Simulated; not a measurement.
# LaP (model cell, started as wurtzite): relaxing the cell for a phonon run, part 2 of 2

Aim: bring LaP (model cell, started as wurtzite) to small forces and stress, as phonons need.

DFT PBE, scalar-relativistic, plane waves, PAW.

So far. Step 2 (A coarse first look): The coarse mesh shows a gap of 1.44 eV and a pressure of 3.5 GPa.

The structure was built from a prototype and need not be the compound's stable phase.

**4. Bringing the structure to rest, k-mesh 9×9×6, smearing width 0.01 eV (continued)**

Electrostatic potential energy in the ac plane at fractional y = 0.333, with atoms of La and P within 0.2 Å of it. With pseudopotentials it is smooth inside the atoms' cores, unlike the true potential.

Ten even steps from '0' (-41 eV) to '9' (10 eV), each cell a mean:
```
98889984000389
99889995000489
99999998534799
99999999888999
99999999999999
99999998877899
99999986423689
99999973010268
99999861152158
99999972031168
99999985101479
99999997656789
99999999888999
99999999999999
99999999767899
99999997201699
```
Columns run along a (5.1 Å; values clipped at the 3rd and 97th percentile), rows up along c (6.0 Å). Atoms in or near the plane, at fractional coordinates: La at (0.67, 0.44), P at (0.67, 0.94).

In this step the volume went from 33.60 to 33.60 Å³/atom.

**5. Relaxing to small forces for the phonons**

Phonons need a cell at rest on their own settings, so the relaxation is repeated with tight tolerances on forces and stress, using the mesh and the filling of the phonon run that follows.

input.yaml reads:

```yaml
crystal:
  lattice:
    - [5.079002459, 0.0, 0.0]
    - [-2.5395012295, 4.3985451553, 0.0]
    - [0.0, 0.0, 6.016653131]
  atoms:
    - { symbol: La, position: [0.3333333333, 0.6666666667, -0.062489312] }
    - { symbol: La, position: [0.6666666667, 0.3333333333, 0.437510688] }
    - { symbol: P, position: [0.3333333333, 0.6666666667, 0.437489312] }
    - { symbol: P, position: [0.6666666667, 0.3333333333, 0.937489312] }
kpoints:
  mp_grid: { grid: [9, 9, 6] }
hamiltonian:
  xc: pbe
scf:
  occupations: { method: gaussian, width: 0.01 }
output:
  forces: true
  stress: true
  eigenvalues: true
  write_density: true
  write_potential: true
  elf: true
  volumetric_format: npy
relax:
  adjacent_minimum: "off"
  f_tol: 0.001
  max_steps: 60
  cell: { stress_tol: 0.01 }
```

The run is started by

```
$ dft run input.yaml --threads 4 --pin off --max-ram 7168MiB --backend cpu --events-out ev --progress --plain --runs-dir out
```

Numbers of over 12 decimals in the logs are rounded to 6 here.

Output:

```text
[...]
Crystal: 4 atoms, lattice volume = 134.413 Å³
Basis set: ecut = 420 eV, 2631 PW (Γ), exchange–correlation on 72×72×90 points (8 copies of the dense FFT grid, shifted against one another)
Bands: 20, of which v1, the nominal top of the filled ones, is band 16 counted from 1 (15 counted from 0)
Symmetry: 12 space group operations
[...]
k-points: 48 of 486 (time reversal used)
[...]
--- Relaxed structure (3 steps of the walk, 2 accepted, 1 SCFs on fresh bases) ---
[...]
cell:  # Å, volume = 134.3943 Å³
    - [5.078840, 0, 0]
    - [-2.539420, 4.398405, 0]
    - [0, 0, 6.016184]
  atoms:
    - { symbol: La, position: [0.333333, 0.666667, -0.062494] }
    - { symbol: La, position: [0.666667, 0.333333, 0.437506] }
    - { symbol: P, position: [0.333333, 0.666667, 0.437494] }
    - { symbol: P, position: [0.666667, 0.333333, 0.937494] }
[key lines of the parts left out:]
SCF converged after 5 iterations
Free energy (F): -14017.047731 eV
Fermi energy:    6.925945 eV
P = ⅓ Tr σ = -0.0001 GPa (-0.001 kbar)
```

It took 20 s on 4 threads of Arm Neoverse V1, shared host; peak memory 0.48 GiB; 77 s of CPU time.

Little changed from the start: no atom moved by 0.005 Å and no cell edge by 0.1 %.

This step gave:

| Property | Result |
| --- | --- |
| pressure | -9.63e-5 GPa |
| gap on the k-mesh | 0.2415 eV |
| direct gap on mesh | 0.4075 eV |

Valence density in the ac plane at fractional y = 0.333, with atoms of La and P within 0.2 Å of it. It is the smooth field of the valence electrons, not physical close to the nuclei.

Ten even steps from '0' (0.0 e/Å³) to '9' (1.6 e/Å³), each cell a mean:
```
00000023202321
00000013312320
00000012333210
00000001222100
00000000111000
00000000122100
00000002576310
00000016999720
00000028989940
00000027999830
00000014898510
00000001343100
00000000111000
00000000111100
00000001333210
00000013333310
```
Columns run along a (5.1 Å), rows up along c (6.0 Å). Atoms in or near the plane, at fractional coordinates: La at (0.67, 0.44), P at (0.67, 0.94).

Electrostatic potential energy in the ac plane at fractional y = 0.333, with atoms of La and P within 0.2 Å of it. With pseudopotentials it is smooth inside the atoms' cores, unlike the true potential.

Ten even steps from '_' (-41 eV) to '@' (10 eV), each cell a mean:
```
@@%%%%%%@@@@%%==______--%%@@
@@@@%%%%@@@@@@++______==%%@@
@@@@@@@@@@@@@@%%++--==##@@@@
@@@@@@@@@@@@@@@@%%%%%%@@@@@@
@@@@@@@@@@@@@@@@@@@@@@@@@@@@
@@@@@@@@@@@@@@%%%%####%%@@@@
@@@@@@@@@@@@%%**==::--**%%@@
@@@@@@@@@@@@##--__..__::**%%
@@@@@@@@@@%%**....++::..++%%
@@@@@@@@@@@@##::__--....**%%
@@@@@@@@@@@@%%++..__..==##@@
@@@@@@@@@@@@@@##**++**##%%@@
@@@@@@@@@@@@@@@@%%%%%%@@@@@@
@@@@@@@@@@@@@@@@@@@@@@@@@@@@
@@@@@@@@@@@@@@@@##**##%%@@@@
@@@@@@@@@@@@@@##::__..**@@@@
```
Columns run along a (5.1 Å; values clipped at the 3rd and 97th percentile), rows up along c (6.0 Å). Atoms in or near the plane, at fractional coordinates: La at (0.67, 0.44), P at (0.67, 0.94).

ELF in the ac plane at fractional y = 0.333, with atoms of La and P within 0.2 Å of it. It is the smooth field of the valence electrons, not physical close to the nuclei.

Ten even steps from '0' (0.01) to '9' (0.84), each cell a mean:
```
11211599201896
11111599403996
10001489989996
10000378999874
10101123444331
13432002454200
25763126999720
37874159868961
37874269503982
37874269625972
36773138999941
24552013687410
11211111232211
10000256777653
10001489999985
10101599746996
```
Columns run along a (5.1 Å), rows up along c (6.0 Å). Atoms in or near the plane, at fractional coordinates: La at (0.67, 0.44), P at (0.67, 0.94).

The largest force component left is 0.13 meV/Å and the pressure is 0.000 GPa, within the tolerances set. The cell now holds 33.60 Å³/atom. Within 0.01 Å the structure now has space group P6_3/mmc, not the P6_3mc of the start.

**6. What came out**

```json
{"space group after relaxation (within 0.01 Å)": "P6_3/mmc", "lattice constant a": "5.079 Å", "lattice constant b": "5.079 Å", "lattice constant c": "6.016 Å", "volume per atom": "33.6 Å³", "gap on the k-mesh": "0.241 eV"}
```

What this shows: The largest force component left is 0.13 meV/Å and the pressure is 0.000 GPa, within the tolerances set. The cell now holds 33.60 Å³/atom. Within 0.01 Å the structure now has space group P6_3/mmc, not the P6_3mc of the start. The relaxation keeps the symmetry of its start, so it says nothing on stability against lower symmetry. The relaxed cell left the space group of the starting entry, even within 0.1 Å, so it may not be the phase that the entry, or a measurement on it, describes. Spin-orbit coupling is left out, which can matter for the heavy elements here. The starting cell was built on a prototype and not taken from a measurement, so the phase need not exist.

[Logs are printed without paths, hosts, clocks, repeated set-up lines and the standing remarks that a program may print on its own settings, such as how far it seeks lower states.]

[Hosts, paths, dates, database ids (printed as entryN), source tags and the programs' standing remarks are cut or masked in the printed files.]
